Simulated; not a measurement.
# ZrGe (model cell, started as zinc blende): phonon inputs changed, part 2 of 2

Which inputs matter for the phonons of ZrGe (model cell, started as zinc blende), and which break the run?

DFT LDA, scalar-relativistic, plane waves, PAW.

So far, highest frequency on the path or at a solved wavevector (cm⁻¹): step 3 (the dispersion) 246.

The structure was built from a prototype and need not be the compound's stable phase.

In doubt: the program warns that the response may not be converged on this k-mesh, which bears on dielectric and field responses.

**5. Test: response accuracy high**

The change under test: response accuracy high. The key sets when the response loops end. Against the base run the input also has a 2×2×2 q mesh.

Contents of input.yaml:

```yaml
crystal:
  lattice:
    - [0.0, 2.9992550633, 2.9992550633]
    - [2.9992550633, 0.0, 2.9992550633]
    - [2.9992550633, 2.9992550633, 0.0]
  atoms:
    - { symbol: Zr, position: [0.0, 0.0, 0.0] }
    - { symbol: Ge, position: [0.25, 0.25, 0.25] }
kpoints:
  mp_grid: { grid: [12, 12, 12] }
hamiltonian:
  xc: lda
scf:
  occupations: { method: gaussian, width: 0.1 }
output:
  eigenvalues: true
phonons:
  method: dfpt
  qmesh: [2, 2, 2]
  temperatures: { t_max: 1000, t_step: 50 }
  qpath:
    path:
      - [[0.0, 0.0, 0.0], [-0.5, -0.5, 0.0], [-0.375, -0.375, 0.25]]
      - [[-0.375, 0.0, 0.375], [0.0, 0.0, 0.0], [0.0, 0.0, 0.5], [-0.5, -0.25, 0.25], [-0.5, -0.5, 0.0]]
    npoints: 10
  response_accuracy: high
```

On the command line:

```console
> dft run input.yaml --threads 4 --pin off --max-ram 7168MiB --backend cpu --events-out ev --progress --plain --runs-dir out
```

Numbers of over 12 decimals in the logs are rounded to 6 here.

Log:

```text
[...]
Crystal: 2 atoms, lattice volume = 53.960 Å³
Basis set: ecut = 420 eV, 1067 PW (Γ), exchange–correlation on 60×60×60 points (8 copies of the dense FFT grid, shifted against one another)
Bands: 17, of which v1, the nominal top of the filled ones, is band 13 counted from 1 (12 counted from 0)
Symmetry: 24 space group operations
k-points: 72 of 1728 (time reversal used)
[...]
SCF iter   1: F=—  HF=-8292.610399 eV  |F-HF|=—  |Δ(HF+E_count)|=         —  Δρ=7.07e-3  dr2=2.72e-2  ethr=1.77e-3  ⟨swp⟩=5.0  Hψ=5394  notcnv=0
[...]
SCF iter  10: F=-8292.603367 eV  HF=-8292.603367 eV  |F-HF|=1.82e-12  |Δ(HF+E_count)|=  7.09e-11  Δρ=1.30e-7  dr2=7.09e-12  ethr=1.00e-12  ⟨swp⟩=4.1  Hψ=5718  notcnv=0
SCF 1 converged in 10 iterations: F = -8292.603367 eV  dr2 = 7.09e-12
[...]
SCF iter   3: F=-8292.603367 eV  HF=-8292.603367 eV  |F-HF|=0.00e0  |Δ(HF+E_count)|=    0.00e0  Δρ=6.32e-8  dr2=1.32e-12  ethr=1.00e-12  ⟨swp⟩=1.0  Hψ=2757  notcnv=0
SCF 2 converged in 3 iterations: F = -8292.603367 eV  dr2 = 1.32e-12
k-points: 280 of 1728 (irreducible under 4 space group operations, time reversal used)
[...]
SCF iter   6: F=-8292.601909 eV  HF=-8292.601909 eV  |F-HF|=1.09e-11  |Δ(HF+E_count)|=  1.67e-10  Δρ=2.14e-7  dr2=1.94e-11  ethr=1.00e-12  ⟨swp⟩=3.7  Hψ=13961  notcnv=0
SCF 3 converged in 6 iterations: F = -8292.601909 eV  dr2 = 1.94e-11
[...]
k-points: 621 of 4096 (irreducible under 4 space group operations, time reversal used)
[...]
SCF iter   6: F=-8292.601516 eV  HF=-8292.601516 eV  |F-HF|=1.82e-12  |Δ(HF+E_count)|=  2.91e-11  Δρ=1.83e-7  dr2=1.13e-11  ethr=1.00e-12  ⟨swp⟩=3.0  Hψ=30206  notcnv=0
SCF 4 converged in 6 iterations: F = -8292.601516 eV  dr2 = 1.13e-11
[...]
SCF converged after 10 iterations
Free energy (F): -8292.603367 eV
[...]
Internal energy: -8292.599910 eV  (E = F + TS)
E sigma→0 (E₀):  -8292.601638 eV
Entropy (-TS):   -0.003457 eV (-1.728 meV/atom)
Fermi energy:    8.192380 eV
[...]
--- Band table (eV; the first three rows and the last of 72) ---
  k-point 0: bands = [... 9 lower, -0.5330, 6.6655, 6.6655, 6.6655, 9.5710, 9.5710, 11.7257, 15.3169]
  k-point 1: bands = [... 9 lower, -0.4668, 6.5435, 6.7035, 6.7035, 9.5370, 9.5370, 11.9709, 14.9065]
  k-point 2: bands = [... 9 lower, -0.2810, 6.2650, 6.8016, 6.8016, 9.4773, 9.4773, 12.5047, 13.9938]
  k-point 71: bands = [... 9 lower, 0.9540, 6.0582, 6.6746, 8.1013, 8.2601, 9.7451, 10.3684, 11.2006]
[...]
ASR residual: 6.086e-5 → 0.000e0 eV/Å²; symmetrization residual: 9.737e-8 eV/Å²
  ASR residual per site (eV/Å²): 6.09e-5 3.10e-5
  Γ frequencies (cm⁻¹): 0.00 0.00 0.00 226.41 226.41 226.41
[...]
ε∞ (high-frequency dielectric tensor):
      109.395551     0.000000     0.000000
       -0.000000   109.395551     0.000000
        0.000000    -0.000000   109.395551
[...]
Born effective charges Z* (e; rows j = field, columns β = displacement):
    site 0:
         6.10151   -0.00000    0.00000
         0.00000    6.10151    0.00000
        -0.00000   -0.00000    6.10151
    site 1:
        -6.10151    0.00000   -0.00000
        -0.00000   -6.10151   -0.00000
         0.00000    0.00000   -6.10151
  Z* charge neutrality: 5.917e-6 e pre-enforcement
[...]
optical modes at Γ without the LO–TO term, one row a degenerate level:
      ω (cm⁻¹)  modes    IR ((D/Å)²/amu)
        226.41      3            63.7228
  optical modes at Γ + LO–TO along q̂ = [1.0000, 0.0000, 0.0000]:
      ω (cm⁻¹)  modes    IR ((D/Å)²/amu)
        226.41      2            42.4818
        242.77      1            21.2409
  optical modes at Γ + LO–TO along q̂ = [0.0000, 1.0000, 0.0000]:
      ω (cm⁻¹)  modes    IR ((D/Å)²/amu)
        226.41      2            42.4818
        242.77      1            21.2409
  optical modes at Γ + LO–TO along q̂ = [0.0000, 0.0000, 1.0000]:
      ω (cm⁻¹)  modes    IR ((D/Å)²/amu)
        226.41      2            42.4818
        242.77      1            21.2409
--- Phonons (arbitrary-q DFPT): 3 irreducible q on the 2×2×2 mesh ---
[...]
interpolated dispersion: 63 rows × 6 modes
[...]
```

Wall time 3.1 min (4 threads of Arm Neoverse V1, shared host); peak memory 2.2 GiB.

This step gave:

| Quantity | Value |
| --- | --- |
| sum-rule residual before enforcement | 6.09e-5 eV/Å² |
| miss of the charge sum rule | 5.92e-6 e |
| lowest frequency on the path | -27.91 cm⁻¹ |
| highest frequency on the path or at a solved wavevector | 242.8 cm⁻¹ |
| mean high-frequency dielectric constant | 109.4 |
| largest Born charge (third of the trace) | 6.101 e |
| top of the zone-centre spectrum with the field | 242.8 cm⁻¹ |
| lowest mode on the q mesh (acoustic modes at Γ apart) | -27.91 cm⁻¹ |

Frequencies (cm⁻¹) solved at each irreducible wavevector; negative means imaginary. Frequencies by wavevector, by row:

```
q in reciprocal lattice units  star  mode 1  mode 2  mode 3  mode 4  mode 5  mode 6
                        0 0 0     1       0       0       0   226.4   226.4   226.4
                     0 0 -0.5     4   -19.7   -19.7   122.2   227.5     238     238
                  0 -0.5 -0.5     3   -27.9   -27.9   162.5   190.3   216.5   216.5
```

Without the LO-TO term. Patterns of degenerate modes are one choice out of their space. The modes at Γ (shares of kinetic energy by element, %):

```
mode  frequency (cm⁻¹)  symmetry  Zr %  Ge %
   1               0.0  acoustic    56    44
   2               0.0  acoustic    56    44
   3               0.0  acoustic    56    44
   4             226.4        T2    44    56
   5             226.4        T2    44    56
   6             226.4        T2    44    56
```

With response accuracy high the modes at Γ move by less than 0.1 cm⁻¹.

**6. Test: Methfessel-Paxton smearing 0.05 eV**

The change under test: Methfessel-Paxton smearing 0.05 eV. Smearing changes how the states near the Fermi level or the gap screen a displacement. Against the base run the input also has a 2×2×2 q mesh.

Edit input.yaml of step 5 so:

```diff
@@ -13,3 +13,3 @@
 scf:
-  occupations: { method: gaussian, width: 0.1 }
+  occupations: { method: methfessel_paxton, width: 0.05 }
 output:
@@ -25,2 +25 @@
     npoints: 10
-  response_accuracy: high
```

Log:

```text
[...]
Crystal: 2 atoms, lattice volume = 53.960 Å³
Basis set: ecut = 420 eV, 1067 PW (Γ), exchange–correlation on 60×60×60 points (8 copies of the dense FFT grid, shifted against one another)
Bands: 17, of which v1, the nominal top of the filled ones, is band 13 counted from 1 (12 counted from 0)
Symmetry: 24 space group operations
k-points: 72 of 1728 (time reversal used)
[...]
SCF iter   1: F=—  HF=-8292.609327 eV  |F-HF|=—  |Δ(HF+E_count)|=         —  Δρ=7.21e-3  dr2=2.92e-2  ethr=1.77e-3  ⟨swp⟩=5.5  Hψ=5457  notcnv=0
[...]
SCF iter   8: F=-8292.601873 eV  HF=-8292.601873 eV  |F-HF|=3.64e-12  |Δ(HF+E_count)|=  4.73e-11  S|Δr|=    0.00e0  Δρ=5.95e-8  dr2=6.88e-13  ethr=1.00e-12  ⟨swp⟩=5.1  Hψ=5285  notcnv=0
SCF 1 converged in 8 iterations: F = -8292.601873 eV  dr2 = 6.88e-13
[...]
SCF iter   3: F=-8292.601873 eV  HF=-8292.601873 eV  |F-HF|=1.82e-12  |Δ(HF+E_count)|=  1.82e-12  S|Δr|=    0.00e0  Δρ=7.13e-8  dr2=1.56e-12  ethr=1.00e-12  ⟨swp⟩=1.0  Hψ=2736  notcnv=0
SCF 2 converged in 3 iterations: F = -8292.601873 eV  dr2 = 1.56e-12
k-points: 280 of 1728 (irreducible under 4 space group operations, time reversal used)
[...]
SCF iter   5: F=-8292.601909 eV  HF=-8292.601909 eV  |F-HF|=1.27e-11  |Δ(HF+E_count)|=  1.40e-10  Δρ=3.82e-7  dr2=3.79e-11  ethr=1.00e-12  ⟨swp⟩=6.8  Hψ=17894  notcnv=0
SCF 3 converged in 5 iterations: F = -8292.601909 eV  dr2 = 3.79e-11
[...]
k-points: 621 of 4096 (irreducible under 4 space group operations, time reversal used)
[...]
SCF iter   6: F=-8292.601516 eV  HF=-8292.601516 eV  |F-HF|=1.82e-12  |Δ(HF+E_count)|=  2.73e-11  Δρ=1.84e-7  dr2=1.13e-11  ethr=1.00e-12  ⟨swp⟩=3.0  Hψ=30190  notcnv=0
SCF 4 converged in 6 iterations: F = -8292.601516 eV  dr2 = 1.13e-11
[...]
SCF converged after 8 iterations
Stability not checked: this state was not tested for a lower state beside it, because cold or Methfessel-Paxton smearing, or corrected tetrahedra, fill the levels in a way that the test cannot read (fill_not_monotonic; see scf.lower_state_search)
Free energy (F): -8292.601873 eV
[...]
Internal energy: -8292.601838 eV  (E = F + TS)
E sigma→0 (E₀):  -8292.601864 eV
Entropy (-TS):   -0.000035 eV (-0.017 meV/atom)
Fermi energy:    8.205183 eV
Step filling:    the computed levels leave a gap of 0.0323 eV = 0.6 smearing widths at the electron count; against every level under it full and every level over it empty, smearing changes F+E_penalty+E_count by +0.036 meV and its σ→0 estimate by +0.045 meV
[...]
--- Band table (eV; the first three rows and the last of 72) ---
  k-point 0: bands = [... 9 lower, -0.5328, 6.6640, 6.6640, 6.6640, 9.5681, 9.5681, 11.7258, 15.3162]
  k-point 1: bands = [... 9 lower, -0.4666, 6.5421, 6.7020, 6.7020, 9.5341, 9.5341, 11.9709, 14.9055]
  k-point 2: bands = [... 9 lower, -0.2809, 6.2638, 6.8001, 6.8001, 9.4745, 9.4745, 12.5043, 13.9925]
  k-point 71: bands = [... 9 lower, 0.9541, 6.0576, 6.6741, 8.1005, 8.2586, 9.7419, 10.3654, 11.1977]
[...]
ASR residual: 1.735e-5 → 0.000e0 eV/Å²; symmetrization residual: 8.916e-6 eV/Å²
  ASR residual per site (eV/Å²): 1.60e-5 1.73e-5
  Γ frequencies (cm⁻¹): 0.00 0.00 0.00 222.87 222.87 222.87
[...]
ε∞ (high-frequency dielectric tensor):
      109.395548     0.000000     0.000000
       -0.000000   109.395548     0.000000
        0.000000    -0.000000   109.395548
[...]
Born effective charges Z* (e; rows j = field, columns β = displacement):
    site 0:
         6.10151   -0.00000    0.00000
         0.00000    6.10151   -0.00000
        -0.00000    0.00000    6.10151
    site 1:
        -6.10151    0.00000   -0.00000
        -0.00000   -6.10151    0.00000
         0.00000   -0.00000   -6.10151
  Z* charge neutrality: 5.906e-6 e pre-enforcement
[...]
optical modes at Γ without the LO–TO term, one row a degenerate level:
      ω (cm⁻¹)  modes    IR ((D/Å)²/amu)
        222.87      3            63.7228
  optical modes at Γ + LO–TO along q̂ = [1.0000, 0.0000, 0.0000]:
      ω (cm⁻¹)  modes    IR ((D/Å)²/amu)
        222.87      2            42.4818
        239.47      1            21.2409
  optical modes at Γ + LO–TO along q̂ = [0.0000, 1.0000, 0.0000]:
      ω (cm⁻¹)  modes    IR ((D/Å)²/amu)
        222.87      2            42.4818
        239.47      1            21.2409
  optical modes at Γ + LO–TO along q̂ = [0.0000, 0.0000, 1.0000]:
      ω (cm⁻¹)  modes    IR ((D/Å)²/amu)
        222.87      2            42.4818
        239.47      1            21.2409
--- Phonons (arbitrary-q DFPT): 3 irreducible q on the 2×2×2 mesh ---
[...]
interpolated dispersion: 63 rows × 6 modes
[...]
```

Elapsed: 2.9 min, on 4 threads; peak memory 2.2 GiB; 11 min of CPU time.

Numbers from this step:

```
gap on the k-mesh                                       : 0.03229 eV
sum-rule residual before enforcement                    : 1.73e-5 eV/Å²
miss of the charge sum rule                             : 5.91e-6 e
lowest frequency on the path                            : -31.60 cm⁻¹
highest frequency on the path or at a solved wavevector : 239.5 cm⁻¹
highest optical mode at the zone centre (no LO-TO term) : 222.9 cm⁻¹
lowest optical zone-centre mode                         : 222.9 cm⁻¹
top of the zone-centre spectrum with the field          : 239.5 cm⁻¹
lowest mode on the q mesh (acoustic modes at Γ apart)   : -31.6 cm⁻¹
```

Frequencies (cm⁻¹) solved at each irreducible wavevector; negative means imaginary. Frequencies by wavevector, by row:

```
q in reciprocal lattice units  star  mode 1  mode 2  mode 3  mode 4  mode 5  mode 6
                        0 0 0     1       0       0       0   222.9   222.9   222.9
                     0 0 -0.5     4   -19.3   -19.3   122.4   227.8     238     238
                  0 -0.5 -0.5     3   -31.6   -31.6   160.2   186.8   213.9   213.9
```

Without the LO-TO term. Patterns of degenerate modes are one choice out of their space. The modes at Γ (shares of kinetic energy by element, %):

```
mode  frequency (cm⁻¹)  symmetry  Zr %  Ge %
   1               0.0  acoustic    56    44
   2               0.0  acoustic    56    44
   3               0.0  acoustic    56    44
   4             222.9        T2    44    56
   5             222.9        T2    44    56
   6             222.9        T2    44    56
```

With Methfessel-Paxton smearing 0.05 eV the modes at Γ move by up to 3.5 cm⁻¹.

**7. Outcome**

| Property | Result |
| --- | --- |
| highest optical mode at the zone centre (no LO-TO term), base | 226 cm⁻¹ |
| lowest optical zone-centre mode, base | 226 cm⁻¹ |
| highest optical mode at the zone centre (no LO-TO term), response accuracy high | 226 cm⁻¹ |
| lowest optical zone-centre mode, response accuracy high | 226 cm⁻¹ |
| highest optical mode at the zone centre (no LO-TO term), Methfessel-Paxton smearing 0.05 eV | 223 cm⁻¹ |
| lowest optical zone-centre mode, Methfessel-Paxton smearing 0.05 eV | 223 cm⁻¹ |

Of the tests that ran, the largest move (3.5 cm⁻¹) comes with Methfessel-Paxton smearing 0.05 eV. With Anderson mixing at beta 1.5 the run was refused at the start: mixing far too strong. With response accuracy high the modes at Γ move by less than 0.1 cm⁻¹. With Methfessel-Paxton smearing 0.05 eV the modes at Γ move by up to 3.5 cm⁻¹. The base run itself has imaginary modes: it ran to its end, but the structure is not a minimum. With no gap, or one that is small against the smearing, the frequencies hang on the k mesh and the smearing, most of all near Kohn anomalies. The program warns that the interpolation holds no quadrupole term, so branches close to Γ can be off in this crystal. In at least one run the field response is not settled by the k meshes in reach, so its dielectric tensor, Born charges and longitudinal modes are rough. The starting cell was built on a prototype and not taken from a measurement, so the phase need not exist. These are harmonic frequencies at zero temperature: anharmonic shifts, linewidths and thermal expansion are left out.

[Logs are printed without paths, hosts, clocks, repeated set-up lines and the standing remarks that a program may print on its own settings, such as how far it seeks lower states.]

[Hosts, paths, dates, database ids (printed as entryN), source tags and the programs' standing remarks are cut or masked in the printed files.]
